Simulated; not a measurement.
# The perfect Ni wire of staggered 4-rings about a central row

What gap, if any, does the Ni wire of staggered 4-rings about a central row have, and how does it change with the functional and under strain?

Program: an electronic-structure code. Level of theory: DFT PBE, plane waves, PAW; relaxation of a wire's period, in the first sound run; inputs show where later runs differ. Results are calculated unless marked as measured.

Report form: the programs' logs are mostly left out.

## Step 1: The structure

The cell holds 10 atoms: 10 Ni. Cell: a = 10.982 Å, b = 10.982 Å, c = 4.281 Å, α = 90.0°, β = 90.0°, γ = 90.0°. Vacuum lies along a and b. The structure's axis is c.

## Step 2: Relaxation of atoms and period

Band widths follow the bond lengths, so the wire is relaxed first. The atoms and the third cell vector are free; the box across stays fixed as vacuum. Moments are seeded so that a magnetic state can form if it lies lower. A Fermi-Dirac smearing is set since the result may be a metal. The pressure printed is a third of the stress's trace over the whole box, vacuum included; only the stress along the axis is relaxed.

Input file input.yaml:

```yaml
crystal:
  lattice:
    - [10.982, 0.0, 0.0]
    - [0.0, 10.982, 0.0]
    - [0.0, 0.0, 4.281107296]
  atoms:
    - { symbol: Ni, position: [0.309597523, 0.49997936, 0.0], spin: 0.8 }
    - { symbol: Ni, position: [0.49997936, 0.690361197, 0.0], spin: 0.8 }
    - { symbol: Ni, position: [0.49997936, 0.309597523, 0.0], spin: 0.8 }
    - { symbol: Ni, position: [0.690361197, 0.49997936, 0.0], spin: 0.8 }
    - { symbol: Ni, position: [0.49997936, 0.49997936, 0.25], spin: 0.8 }
    - { symbol: Ni, position: [0.365359072, 0.634599648, 0.5], spin: 0.8 }
    - { symbol: Ni, position: [0.365359072, 0.365359072, 0.5], spin: 0.8 }
    - { symbol: Ni, position: [0.634599648, 0.634599648, 0.5], spin: 0.8 }
    - { symbol: Ni, position: [0.634599648, 0.365359072, 0.5], spin: 0.8 }
    - { symbol: Ni, position: [0.49997936, 0.49997936, 0.75], spin: 0.8 }
magnetization:
  spin_polarized: true
kpoints:
  mp_grid: { grid: [1, 1, 19] }
scf:
  occupations: { method: fermi_dirac, width: 0.05 }
hamiltonian:
  xc: pbe
relax:
  cell: { fix: [a, b, alpha, beta, gamma] }
  max_steps: 60
```

Started as:

```bash
$ dft run input.yaml --threads 8 --pin off --max-ram 16384MiB --backend cpu --events-out ev --progress --plain --runs-dir out
```

The job ended after 28 s (8 threads of AMD EPYC 9R45, shared host; peak memory 2.9 GiB; 3.5 min of CPU time).

Step by step:

```csv
step,energy less that of the first step (eV),largest force component (eV/Å),pressure (GPa),volume (Å³)
1,0.0000,0.6270,-1.15,516.32
2,-0.1325,0.3577,-0.57,519.33
3,-0.2006,0.0702,0.21,527.78
4,-0.2025,0.0013,0.03,528.59
5*,-0.2038,0.0015,0.03,528.59
```

Relaxation steps marked * repeat the geometry before them on a plane-wave basis chosen anew for their cell, so energy and pressure can jump there.

Forces are held to the 16 operations that the run works with; a distortion that breaks them can't arise in this run.

```csv
cell as run,before,after,change
c (Å),4.281,4.383,+2.4 %
```

The atoms that moved most (Å, along periodic axes as changes of fractional coordinates times the final cell, across vacuum about the mean position):

```csv
atom,dx,dy,dz,length
Ni2,0.000,-0.082,0.000,0.082
Ni4,-0.082,0.000,0.000,0.082
Ni1,0.082,0.000,0.000,0.082
Ni3,0.000,0.082,0.000,0.082
Ni6,0.058,-0.058,0.000,0.082
Ni7,0.058,0.058,0.000,0.082
Ni8,-0.058,-0.058,0.000,0.082
Ni9,-0.058,0.058,0.000,0.082
```

The relaxed structure:

```cif
data_structure
_symmetry_space_group_name_H-M 'P 1'
_symmetry_Int_Tables_number 1
_cell_length_a 10.9820
_cell_length_b 10.9820
_cell_length_c 4.3829
_cell_angle_alpha 90.000
_cell_angle_beta 90.000
_cell_angle_gamma 90.000
_cell_volume 528.59
loop_
_atom_site_label
_atom_site_type_symbol
_atom_site_fract_x
_atom_site_fract_y
_atom_site_fract_z
_atom_site_occupancy
Ni1 Ni 0.31710 0.49998 0.00000 1
Ni2 Ni 0.49998 0.68286 0.00000 1
Ni3 Ni 0.49998 0.31710 0.00000 1
Ni4 Ni 0.68286 0.49998 0.00000 1
Ni5 Ni 0.49998 0.49998 0.25005 1
Ni6 Ni 0.37064 0.62932 0.50000 1
Ni7 Ni 0.37064 0.37064 0.50000 1
Ni8 Ni 0.62932 0.62932 0.50000 1
Ni9 Ni 0.62932 0.37064 0.50000 1
Ni10 Ni 0.49998 0.49998 0.74995 1
```

This step gave:

| Quantity | Value |
| --- | --- |
| energy at zero smearing | -58383.6341 eV |
| total moment | 7.329 μB |
| absolute moment | 8.595 μB |
| cell length along the wire | 4.383 Å |

Site moment by atom:

```csv
atom,site moment (μB)
Ni1,0.757
Ni2,0.757
Ni3,0.757
Ni4,0.757
Ni5,0.851
Ni6,0.758
Ni7,0.758
Ni8,0.758
Ni9,0.758
Ni10,0.851
```

The cell's length comes to 4.383 Å with an absolute moment of 8.60 μB a cell.

## Step 3: Bands of the perfect wire

This step: DFT PBE, plane waves, PAW; channels and complex bands of a perfect wire.

At the relaxed period the Bloch states of the perfect wire are found at each energy: those that move forward count the open channels, and those that decay describe how a disturbance dies away inside the wire itself. An energy step of 0.035 eV is under the 0.039 eV that the program asks for its thermal average at 300 K.

Input file input.yaml:

```yaml
crystal:
  lattice:
    - [10.982, 0.0, 0.0]
    - [0.0, 10.982, 0.0]
    - [0.0, 0.0, 4.3828531286]
  atoms:
    - { symbol: Ni, position: [0.317095731, 0.49997936, 0.0], spin: 0.76 }
    - { symbol: Ni, position: [0.49997936, 0.682862989, 0.0], spin: 0.76 }
    - { symbol: Ni, position: [0.49997936, 0.317095731, 0.0], spin: 0.76 }
    - { symbol: Ni, position: [0.682862989, 0.49997936, 0.0], spin: 0.76 }
    - { symbol: Ni, position: [0.49997936, 0.49997936, 0.250049962], spin: 0.85 }
    - { symbol: Ni, position: [0.370638289, 0.629320431, 0.5], spin: 0.76 }
    - { symbol: Ni, position: [0.370638289, 0.370638289, 0.5], spin: 0.76 }
    - { symbol: Ni, position: [0.629320431, 0.629320431, 0.5], spin: 0.76 }
    - { symbol: Ni, position: [0.629320431, 0.370638289, 0.5], spin: 0.76 }
    - { symbol: Ni, position: [0.49997936, 0.49997936, 0.749950038], spin: 0.85 }
magnetization:
  spin_polarized: true
kpoints:
  mp_grid: { grid: [1, 1, 19] }
  band_path: { path: ["Γ", Z], npoints: 50 }
scf:
  occupations: { method: fermi_dirac, width: 0.05 }
hamiltonian:
  xc: pbe
output:
  transmission:
    e_range: [-2, 2]
    de: 0.035
    kmesh: [1, 1]
    reduced_basis: true
    leads: [[0, 0]]
  dos: { e_range: [-5, 4] }
  write_potential: true
  write_density: true
  volumetric_format: npy
  elf: true
```

Run time: 4.9 min. Hardware: 8 threads; peak memory 4.3 GiB.

Numbers from this step:

```yaml
energy_at_zero_smearing: -58383.6342 eV
channels_at_the_energy_nearest_the_fermi_level_spin_up: 3
channels_at_the_energy_nearest_the_fermi_level_spin_down: 7
conductance_of_the_lead_as_this_run_defines_it: 4.495 G₀
band_gap: 0 eV
```

Open channels of the lead against energy, zero at the Fermi level:

```csv
energy (eV),spin up,spin down
-2.000,9,4
-1.895,7,4
-1.790,3,2
-1.685,9,3
-1.615,5,3
-1.510,7,5
-1.405,5,3
-1.300,5,4
-1.195,6,9
-1.090,10,7
-0.985,12,7
-0.915,8,5
-0.810,10,7
-0.705,5,7
-0.600,4,6
-0.495,4,9
-0.390,3,16
-0.285,3,7
-0.215,3,5
-0.110,3,7
-0.005,3,7
0.100,3,5
0.205,3,4
0.310,4,4
0.415,5,2
0.485,6,3
0.590,6,4
0.695,6,5
0.800,6,5
0.905,6,6
1.010,6,6
1.115,6,6
1.185,6,6
1.290,6,6
1.395,6,6
1.500,6,6
1.605,6,6
1.710,6,6
1.815,6,6
1.885,6,6
```

Spin up; the slowest values at each energy, most degenerate partners merged, listed up to 1.5 1/Å. Im kz of the slowest decaying states against energy, zero at the Fermi level:

```csv
energy (eV),decay 1 (Å⁻¹),decay 2 (Å⁻¹),decay 3 (Å⁻¹),decay 4 (Å⁻¹)
-2.0000,0.174,0.250,0.446,0.540
-1.7550,0.141,0.144,0.276,0.333
-1.5100,0.195,0.269,0.274,0.321
-1.2650,0.0300,0.0526,0.0701,0.226
-0.9850,0.0668,0.119,0.175,0.179
-0.7400,0.113,0.130,0.164,0.343
-0.4950,0.245,0.438,0.464,0.490
-0.2500,0.289,0.359,0.439,0.482
-0.0050,0.311,0.355,0.371,0.403
0.2400,0.120,0.192,0.243,0.478
0.4850,0.534,0.546,0.588,0.635
0.7650,0.555,0.582,0.595,0.616
1.0100,0.526,0.595,0.613,0.634
1.2550,0.493,0.569,0.638,0.669
1.5000,0.455,0.536,0.657,0.702
1.7450,0.410,0.495,0.671,0.732
```

Spin down; the slowest values at each energy, most degenerate partners merged, listed up to 1.5 1/Å. Im kz of the slowest decaying states against energy, zero at the Fermi level:

```csv
energy (eV),decay 1 (Å⁻¹),decay 2 (Å⁻¹),decay 3 (Å⁻¹),decay 4 (Å⁻¹)
-2.000,0.491,0.521,0.525,0.557
-1.790,0.123,0.301,0.407,0.520
-1.615,0.211,0.441,0.459,0.467
-1.405,0.0763,0.117,0.120,0.260
-1.195,0.0814,0.387,0.398,0.407
-0.985,0.0904,0.102,0.293,0.309
-0.810,0.164,0.258,0.338,0.380
-0.600,0.0645,0.0911,0.165,0.315
-0.390,0.143,0.521,0.528,0.543
-0.215,0.157,0.165,0.192,0.217
-0.005,0.211,0.241,0.263,0.270
0.205,0.0932,0.162,0.167,0.176
0.415,3.3e-4,0.183,0.228,0.299
0.590,0.114,0.237,0.338,0.367
0.800,0.142,0.344,0.428,0.550
1.010,0.414,0.477,0.515,0.572
1.185,0.458,0.492,0.513,0.550
1.395,0.465,0.500,0.529,0.551
1.605,0.436,0.505,0.533,0.585
1.815,0.401,0.477,0.559,0.617
```

Spin density in the ca plane at fractional y = 0.500, with atoms of Ni within 0.2 Å of it.

Values in e/Å³, 24 rows by 14 columns, each cell a mean:
```
0.0 0.0 0.0 0.0 0.0 0.0 0.0 0.0 0.0 0.0 0.0 0.0 0.0 0.0
0.0 0.0 0.0 0.0 0.0 0.0 0.0 0.0 0.0 0.0 0.0 0.0 0.0 0.0
0.0 0.0 0.0 0.0 0.0 0.0 0.0 0.0 0.0 0.0 0.0 0.0 0.0 0.0
0.0 0.0 0.0 0.0 0.0 0.0 0.0 0.0 0.0 0.0 0.0 0.0 0.0 0.0
0.0 0.0 0.0 0.0 0.0 0.0 0.0 0.0 0.0 0.0 0.0 0.0 0.0 0.0
0.1 0.1 0.0 0.0 0.0 0.0 0.0 0.0 0.0 0.0 0.0 0.0 0.0 0.1
0.9 0.4 0.1 0.0 0.0 0.0 0.0 0.0 0.0 0.0 0.0 0.0 0.1 0.5
2.1 0.8 0.1 0.0 0.0 0.0 0.0 0.0 0.0 0.0 0.0 0.0 0.2 1.2
0.6 0.3 0.0 0.0 0.0 0.0 0.0 0.0 0.0 0.0 0.0 0.0 0.1 0.4
0.0 0.0 0.0 0.0 0.0 0.0 0.0 0.0 0.0 0.0 0.0 0.0 0.0 0.0
0.0 0.0 0.1 0.3 0.2 0.1 0.0 0.0 0.0 0.1 0.3 0.2 0.1 0.0
0.0 0.1 0.7 2.1 1.7 0.3 0.0 0.0 0.1 0.7 2.1 1.7 0.3 0.0
0.0 0.0 0.4 1.2 1.0 0.2 0.0 0.0 0.0 0.4 1.2 1.0 0.2 0.0
0.0 0.0 0.0 0.1 0.1 0.0 0.0 0.0 0.0 0.0 0.1 0.1 0.0 0.0
0.2 0.1 0.0 0.0 0.0 0.0 0.0 0.0 0.0 0.0 0.0 0.0 0.0 0.1
1.4 0.5 0.0 0.0 0.0 0.0 0.0 0.0 0.0 0.0 0.0 0.0 0.1 0.8
1.9 0.7 0.1 0.0 0.0 0.0 0.0 0.0 0.0 0.0 0.0 0.0 0.2 1.1
0.4 0.2 0.0 0.0 0.0 0.0 0.0 0.0 0.0 0.0 0.0 0.0 0.1 0.3
0.1 0.0 0.0 0.0 0.0 0.0 0.0 0.0 0.0 0.0 0.0 0.0 0.0 0.0
0.0 0.0 0.0 0.0 0.0 0.0 0.0 0.0 0.0 0.0 0.0 0.0 0.0 0.0
0.0 0.0 0.0 0.0 0.0 0.0 0.0 0.0 0.0 0.0 0.0 0.0 0.0 0.0
0.0 0.0 0.0 0.0 0.0 0.0 0.0 0.0 0.0 0.0 0.0 0.0 0.0 0.0
0.0 0.0 0.0 0.0 0.0 0.0 0.0 0.0 0.0 0.0 0.0 0.0 0.0 0.0
0.0 0.0 0.0 0.0 0.0 0.0 0.0 0.0 0.0 0.0 0.0 0.0 0.0 0.0
```
Columns run along c (4.4 Å), rows up along a (11.0 Å). Atoms in or near the plane, at fractional coordinates: Ni at (0.00, 0.32), Ni at (0.00, 0.68), Ni at (0.25, 0.50), Ni at (0.75, 0.50).

ELF in the ca plane at fractional y = 0.500, with atoms of Ni within 0.2 Å of it. It is the smooth field of the valence electrons, not physical close to the nuclei.

Ten even steps from '_' (0.00) to '@' (0.63), each cell a mean:
```
____________________________
____________________________
____________________________
________..............______
____....::::::::::::......__
::::..::------------::....::
**++--::--====--====--::==++
@@##==::--==----====----++%%
++==----====----======----==
------------======----------
==----====----==----====----
----**@@%%++------**@@%%++--
----++##**==------++##**==--
==------------==------------
--------==============------
##++----====------==----==**
@@**==::--==----====--::++##
==--::::--====--==----::::--
........::----------::......
______..................____
____________________________
____________________________
____________________________
____________________________
```
Columns run along c (4.4 Å), rows up along a (11.0 Å). Atoms in or near the plane, at fractional coordinates: Ni at (0.00, 0.32), Ni at (0.00, 0.68), Ni at (0.25, 0.50), Ni at (0.75, 0.50).

Valence density in the ca plane at fractional y = 0.500, with atoms of Ni within 0.2 Å of it. It is the smooth field of the valence electrons, not physical close to the nuclei.

Ten steps, logarithmic in the rise over the least value, from '_' (0 e/Å³) to '@' (41 e/Å³), each cell a mean:
```
____________________________
____________________________
____________________________
____________________________
____________________________
::..____________________....
##**::..______________..==**
@@%%==..______________::++%%
**++::....__________....--++
::..........................
..::==++++--....::==++++--..
..--##@@@@++::..--##@@@@++::
..--**%%%%++::..--**%%%%++::
....::----::......::----::..
--::....................::--
%%##--..____________....==##
@@##--..______________..++%%
++==..________________..::==
____________________________
____________________________
____________________________
____________________________
____________________________
____________________________
```
Columns run along c (4.4 Å), rows up along a (11.0 Å). Atoms in or near the plane, at fractional coordinates: Ni at (0.00, 0.32), Ni at (0.00, 0.68), Ni at (0.25, 0.50), Ni at (0.75, 0.50).

By hand: the program gives 2.8876 × 10^14 S/m² over the cell's cross-section of 120.60 Å² = 1.206 × 10^-18 m², so one cell conducts 3.483 × 10^-4 S. Divided by G0 = 2e²/h = 7.748 × 10^-5 S this is 4.49 G0, a resistance of 2.87 kΩ.

At the computed energy nearest the Fermi level there are 3 spin-up and 7 spin-down channels, and the thermal average gives 4.49 G₀.

## Step 4: Levels at the same atoms, level LDA, cutoff 420 eV

This step: DFT LDA, plane waves, PAW; bands of a perfect wire at the PBE geometry.

The atoms stay at the PBE geometry and the functional changes. At fixed atoms LDA and the gradient-corrected functionals usually give like bands; this run checks that. Against the first PBE run of this kind, the mesh along the wire has 14 points against 19.

Edit input.yaml of step 3 so:

```diff
@@ -19,3 +19,3 @@
 kpoints:
-  mp_grid: { grid: [1, 1, 19] }
+  mp_grid: { grid: [1, 1, 14] }
   band_path: { path: ["Γ", Z], npoints: 50 }
@@ -24,14 +24,2 @@
 hamiltonian:
-  xc: pbe
-output:
-  transmission:
-    e_range: [-2, 2]
-    de: 0.035
-    kmesh: [1, 1]
-    reduced_basis: true
-    leads: [[0, 0]]
-  dos: { e_range: [-5, 4] }
-  write_potential: true
-  write_density: true
-  volumetric_format: npy
-  elf: true
+  xc: lda
```

Wall time 22 s (8 threads); peak memory 4 GiB; 2.5 min of CPU time.

Numbers from this step:

```
energy at zero smearing : -57716.6532 eV
total moment            : 7.238 μB
absolute moment         : 8.150 μB
```

Site moment by atom:

```csv
atom,site moment (μB)
Ni1,0.732
Ni2,0.732
Ni3,0.732
Ni4,0.732
Ni5,0.835
Ni6,0.733
Ni7,0.733
Ni8,0.733
Ni9,0.733
Ni10,0.835
```

Bands cross the Fermi level, as under PBE at the relaxed period, with an absolute moment of 8.15 μB a cell.

## Step 5: Another level of theory, level PBEsol, cutoff 420 eV

This step: DFT PBEsol, plane waves, PAW; bands of a perfect wire at the PBE geometry.

Edit input.yaml of step 4 so:

```diff
@@ -24,2 +24,2 @@
 hamiltonian:
-  xc: lda
+  xc: pbesol
```

Wall time 15 s (8 threads); peak memory 4 GiB.

Bands cross the Fermi level, as under PBE at the relaxed period, with an absolute moment of 8.50 μB a cell.

Between step 4 and this run (PBEsol PBE) the value for the absolute moment moves from 8.15 μB to 8.50 μB (+4 %).

## Step 6: Levels at the same atoms, level r2SCAN, cutoff 500 eV

This step: DFT r2SCAN, plane waves, PAW; bands of a perfect wire at the PBE geometry.

The atoms stay at the PBE geometry and the functional changes. r2SCAN also reads the kinetic-energy density; it often gives larger moments and wider gaps than PBE, at a higher cost. Against the first PBE run of this kind, the cutoff is 500 eV against 420 and the mesh along the wire has 14 points against 19.

Edit input.yaml of step 5 so:

```diff
@@ -24,2 +24,2 @@
 hamiltonian:
-  xc: pbesol
+  xc: r2scan
```

The job ended after 31 s (8 threads; peak memory 5.6 GiB).

Bands cross the Fermi level, as under PBE at the relaxed period, with an absolute moment of 10.02 μB a cell.

For the absolute moment, step 4 gave 8.15 μB; this run, with r2SCAN PBE and cutoff 500 eV, gives 10.0 μB (+23 %).

## Step 7: Levels at the same atoms, level PBE, no spin, cutoff 420 eV

This step: DFT PBE, plane waves, PAW; bands of a perfect wire at the PBE geometry.

The same atoms without spin show what the magnetic order does to the bands. Against the first PBE run of this kind, the mesh along the wire has 14 points against 19.

Input file input.yaml:

```yaml
crystal:
  lattice:
    - [10.982, 0.0, 0.0]
    - [0.0, 10.982, 0.0]
    - [0.0, 0.0, 4.3828531286]
  atoms:
    - { symbol: Ni, position: [0.317095731, 0.49997936, 0.0] }
    - { symbol: Ni, position: [0.49997936, 0.682862989, 0.0] }
    - { symbol: Ni, position: [0.49997936, 0.317095731, 0.0] }
    - { symbol: Ni, position: [0.682862989, 0.49997936, 0.0] }
    - { symbol: Ni, position: [0.49997936, 0.49997936, 0.250049962] }
    - { symbol: Ni, position: [0.370638289, 0.629320431, 0.5] }
    - { symbol: Ni, position: [0.370638289, 0.370638289, 0.5] }
    - { symbol: Ni, position: [0.629320431, 0.629320431, 0.5] }
    - { symbol: Ni, position: [0.629320431, 0.370638289, 0.5] }
    - { symbol: Ni, position: [0.49997936, 0.49997936, 0.749950038] }
kpoints:
  mp_grid: { grid: [1, 1, 14] }
  band_path: { path: ["Γ", Z], npoints: 50 }
scf:
  occupations: { method: fermi_dirac, width: 0.05 }
hamiltonian:
  xc: pbe
```

Wall time 6.4 s (8 threads); peak memory 2.9 GiB; 48 s of CPU time.

Bands cross the Fermi level, as under PBE at the relaxed period.

[end of part 1 of 2]

[Logs are printed without paths, hosts, clocks, repeated set-up lines and the standing remarks that a program may print on its own settings, such as how far it seeks lower states.]

[Hosts, paths, dates, database ids (printed as entryN), source tags and the programs' standing remarks are cut or masked in the printed files.]
